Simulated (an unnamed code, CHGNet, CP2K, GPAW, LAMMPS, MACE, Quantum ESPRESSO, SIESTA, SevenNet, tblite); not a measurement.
## Atom list for Water on Al(111) at 330 K (96 atoms)

This is the geometry as built. Method: Kohn-Sham DFT, PBE, GTH-PBE pseudopotentials, Gaussian and plane waves, TZV2P-MOLOPT-GTH, diagonalisation; TZV2P-MOLOPT (SR for Al); 600/50 Ry; levels smeared at 580 K (CP2K 2026.2); Γ point.

Cell vectors (Å):

```
8.591 0.000 0.000
0.000 9.920 0.000
0.000 0.000 23.017
```

Positions in Å, forces in eV/Å, q the Hirshfeld charge in e:

```tsv
atom	x	y	z	q	fx	fy	fz
Al1	1.432	0.827	0.000	0.01	0.093	-0.062	0.515
Al2	4.296	0.827	0.000	0.00	-0.066	-0.007	0.475
Al3	7.160	0.827	0.000	0.01	-0.036	-0.118	0.451
Al4	0.000	3.307	0.000	0.01	-0.021	-0.028	0.516
Al5	2.864	3.307	0.000	0.01	-0.016	-0.024	0.479
Al6	5.728	3.307	0.000	0.00	0.025	0.017	0.457
Al7	1.432	5.787	0.000	0.00	0.030	0.000	0.433
Al8	4.296	5.787	0.000	0.01	-0.010	-0.040	0.448
Al9	7.160	5.787	0.000	0.00	-0.025	0.017	0.402
Al10	0.000	8.267	0.000	0.00	-0.001	0.018	0.461
Al11	2.864	8.267	0.000	0.01	-0.064	-0.048	0.449
Al12	5.728	8.267	0.000	0.00	0.066	-0.027	0.432
Al13	0.000	1.653	2.338	-0.01	0.002	-0.013	0.017
Al14	2.864	1.653	2.338	-0.01	0.038	-0.005	-0.050
Al15	5.728	1.653	2.338	-0.01	-0.037	0.002	-0.004
Al16	1.432	4.133	2.338	-0.01	0.046	0.002	-0.022
Al17	4.296	4.133	2.338	-0.01	0.010	-0.026	0.022
Al18	7.160	4.133	2.338	-0.01	-0.036	-0.060	-0.061
Al19	0.000	6.614	2.338	-0.01	0.062	0.055	0.014
Al20	2.864	6.614	2.338	-0.01	-0.061	-0.019	-0.037
Al21	5.728	6.614	2.338	-0.01	0.001	0.013	-0.008
Al22	1.432	9.094	2.338	-0.01	-0.046	0.013	-0.018
Al23	4.296	9.094	2.338	-0.01	-0.007	0.042	-0.040
Al24	7.160	9.094	2.338	-0.01	0.018	-0.009	-0.051
Al25	0.000	0.000	4.676	0.00	-0.034	0.115	-0.611
Al26	2.864	0.000	4.676	-0.01	-0.107	-0.113	-1.047
Al27	5.728	0.000	4.676	0.03	0.095	0.125	-0.317
Al28	1.432	2.480	4.676	0.01	-0.027	0.041	-0.660
Al29	4.296	2.480	4.676	0.03	-0.040	0.025	-0.856
Al30	7.160	2.480	4.676	0.02	0.076	-0.033	-0.684
Al31	0.000	4.960	4.676	0.00	0.094	-0.098	-0.704
Al32	2.864	4.960	4.676	0.00	-0.069	-0.076	-0.500
Al33	5.728	4.960	4.676	0.01	-0.123	-0.120	-0.950
Al34	1.432	7.440	4.676	-0.01	0.015	0.043	-0.735
Al35	4.296	7.440	4.676	-0.01	0.090	0.128	-0.794
Al36	7.160	7.440	4.676	0.01	-0.059	0.096	-0.705
O37	6.290	3.516	12.144	-0.23	-0.199	0.070	0.741
H38	5.717	3.759	11.362	0.12	-0.296	-0.113	0.467
H39	5.794	3.707	12.992	0.18	0.515	-0.156	-1.343
O40	2.577	2.082	11.566	-0.29	-0.257	-0.068	0.650
H41	3.376	2.532	11.169	0.10	-0.604	0.126	0.048
H42	1.997	2.765	12.012	0.13	0.542	-0.522	-0.971
O43	0.189	7.084	10.898	-0.20	0.334	-0.741	-0.146
H44	0.186	6.234	11.424	0.15	0.613	0.387	-0.713
H45	0.615	6.923	10.008	0.15	-0.358	-0.132	0.946
O46	3.403	6.186	9.922	-0.29	0.415	-0.117	1.190
H47	3.503	6.580	9.009	0.09	0.250	0.072	0.583
H48	3.972	6.694	10.568	0.14	-0.571	-0.441	-1.090
O49	3.577	9.903	9.878	-0.25	-0.243	0.180	0.572
H50	2.978	0.624	10.358	0.12	1.139	-0.368	0.168
H51	4.490	0.010	10.286	0.14	-0.969	0.481	-0.301
O52	0.727	7.769	7.813	-0.21	-0.356	0.319	0.393
H53	0.220	7.184	7.181	0.11	0.040	0.680	0.562
H54	0.157	8.546	8.080	0.16	0.637	-0.996	-0.691
O55	5.985	0.890	7.373	-0.25	-0.294	0.370	-0.239
H56	5.878	9.838	7.583	0.10	0.366	0.384	0.394
H57	6.824	1.232	7.794	0.10	-0.150	-0.963	-0.244
O58	0.373	4.313	8.456	-0.23	-0.072	-0.127	0.018
H59	8.529	3.422	8.326	0.12	0.242	0.767	-0.103
H60	8.451	5.010	7.956	0.11	-0.220	-0.561	0.494
O61	6.242	7.851	10.939	-0.27	-0.311	0.373	0.244
H62	6.281	8.699	11.468	0.13	0.106	-0.816	-0.563
H63	7.086	7.333	11.079	0.11	-0.391	0.835	-0.230
O64	4.366	3.484	10.160	-0.21	0.233	0.105	-0.042
H65	4.689	3.224	9.250	0.13	-0.395	0.633	0.715
H66	3.772	4.285	10.086	0.13	0.655	-0.040	-0.509
O67	5.504	3.567	7.351	-0.25	0.039	0.234	0.465
H68	5.563	2.569	7.347	0.10	-0.471	0.375	-0.185
H69	4.545	3.845	7.303	0.10	0.230	-0.611	0.068
O70	3.445	7.343	7.624	-0.17	-0.231	-0.367	-0.227
H71	2.468	7.543	7.697	0.12	0.128	0.126	-0.393
H72	3.594	6.678	6.893	0.11	-0.407	0.394	0.219
O73	2.830	3.690	7.481	-0.23	-0.235	0.072	0.057
H74	2.061	4.255	7.780	0.11	0.092	-0.960	0.024
H75	2.578	2.724	7.541	0.12	0.134	0.681	-0.015
O76	8.366	1.470	8.297	-0.18	0.996	0.087	0.769
H77	0.591	1.292	7.749	0.14	-0.414	-0.119	0.583
H78	8.567	1.296	9.261	0.16	-0.008	-0.031	-1.013
O79	7.256	6.056	7.255	-0.21	-0.166	-0.400	-0.058
H80	6.663	5.327	6.911	0.11	0.278	0.577	0.477
H81	6.699	6.845	7.514	0.10	-0.340	-0.143	0.204
O82	2.573	0.730	7.488	-0.24	-0.542	0.340	0.250
H83	3.265	0.376	6.859	0.10	-0.297	0.262	0.818
H84	2.775	0.417	8.416	0.11	0.856	-0.148	-0.644
O85	6.388	0.829	11.140	-0.29	-0.178	0.170	0.035
H86	6.232	1.707	11.592	0.10	0.478	-0.727	-0.164
H87	7.349	0.570	11.237	0.09	-0.438	0.490	0.167
O88	0.510	4.072	11.410	-0.27	-0.487	0.406	-0.044
H89	8.190	3.753	11.668	0.12	0.581	0.445	-0.477
H90	0.521	4.302	10.437	0.12	-0.319	-0.559	0.572
O91	5.850	8.218	8.096	-0.20	0.356	0.008	0.260
H92	4.864	8.093	7.979	0.12	0.315	-0.234	0.300
H93	6.080	8.164	9.067	0.12	-0.511	-0.010	-0.045
O94	0.331	9.815	11.313	-0.25	0.962	-0.040	-0.176
H95	0.349	8.817	11.251	0.11	0.340	0.545	0.096
H96	1.264	0.239	11.412	0.14	-1.080	-0.399	0.127
```

The network of contacts between molecules at the start is that of the classical potential that made the cell, and needn't be the one that DFT or experiment would give. The functional has no dispersion term, which matters for the binding between molecules or layers. Only the Γ point is sampled, in a cell whose shortest periodic width is 9 Å.

The r.m.s. force component is 0.421 eV/Å; the longest force, 1.45 eV/Å, acts on H39.

Cost of the run (CP2K, single point, PBE, Al9H10O5, 96 atoms, k-mesh 1×1×1, basis TZV2P-MOLOPT-GTH): 14 min of wall time on 2 threads of Arm Neoverse N1, shared host.

[Logs are printed without paths, hosts, clocks, repeated set-up lines and the standing remarks that a program may print on its own settings, such as how far it seeks lower states.]

[Hosts, paths, dates, database ids (printed as entryN), source tags and the programs' standing remarks are cut or masked in the printed files.]

[This study's Quantum ESPRESSO runs used version 7.5.]
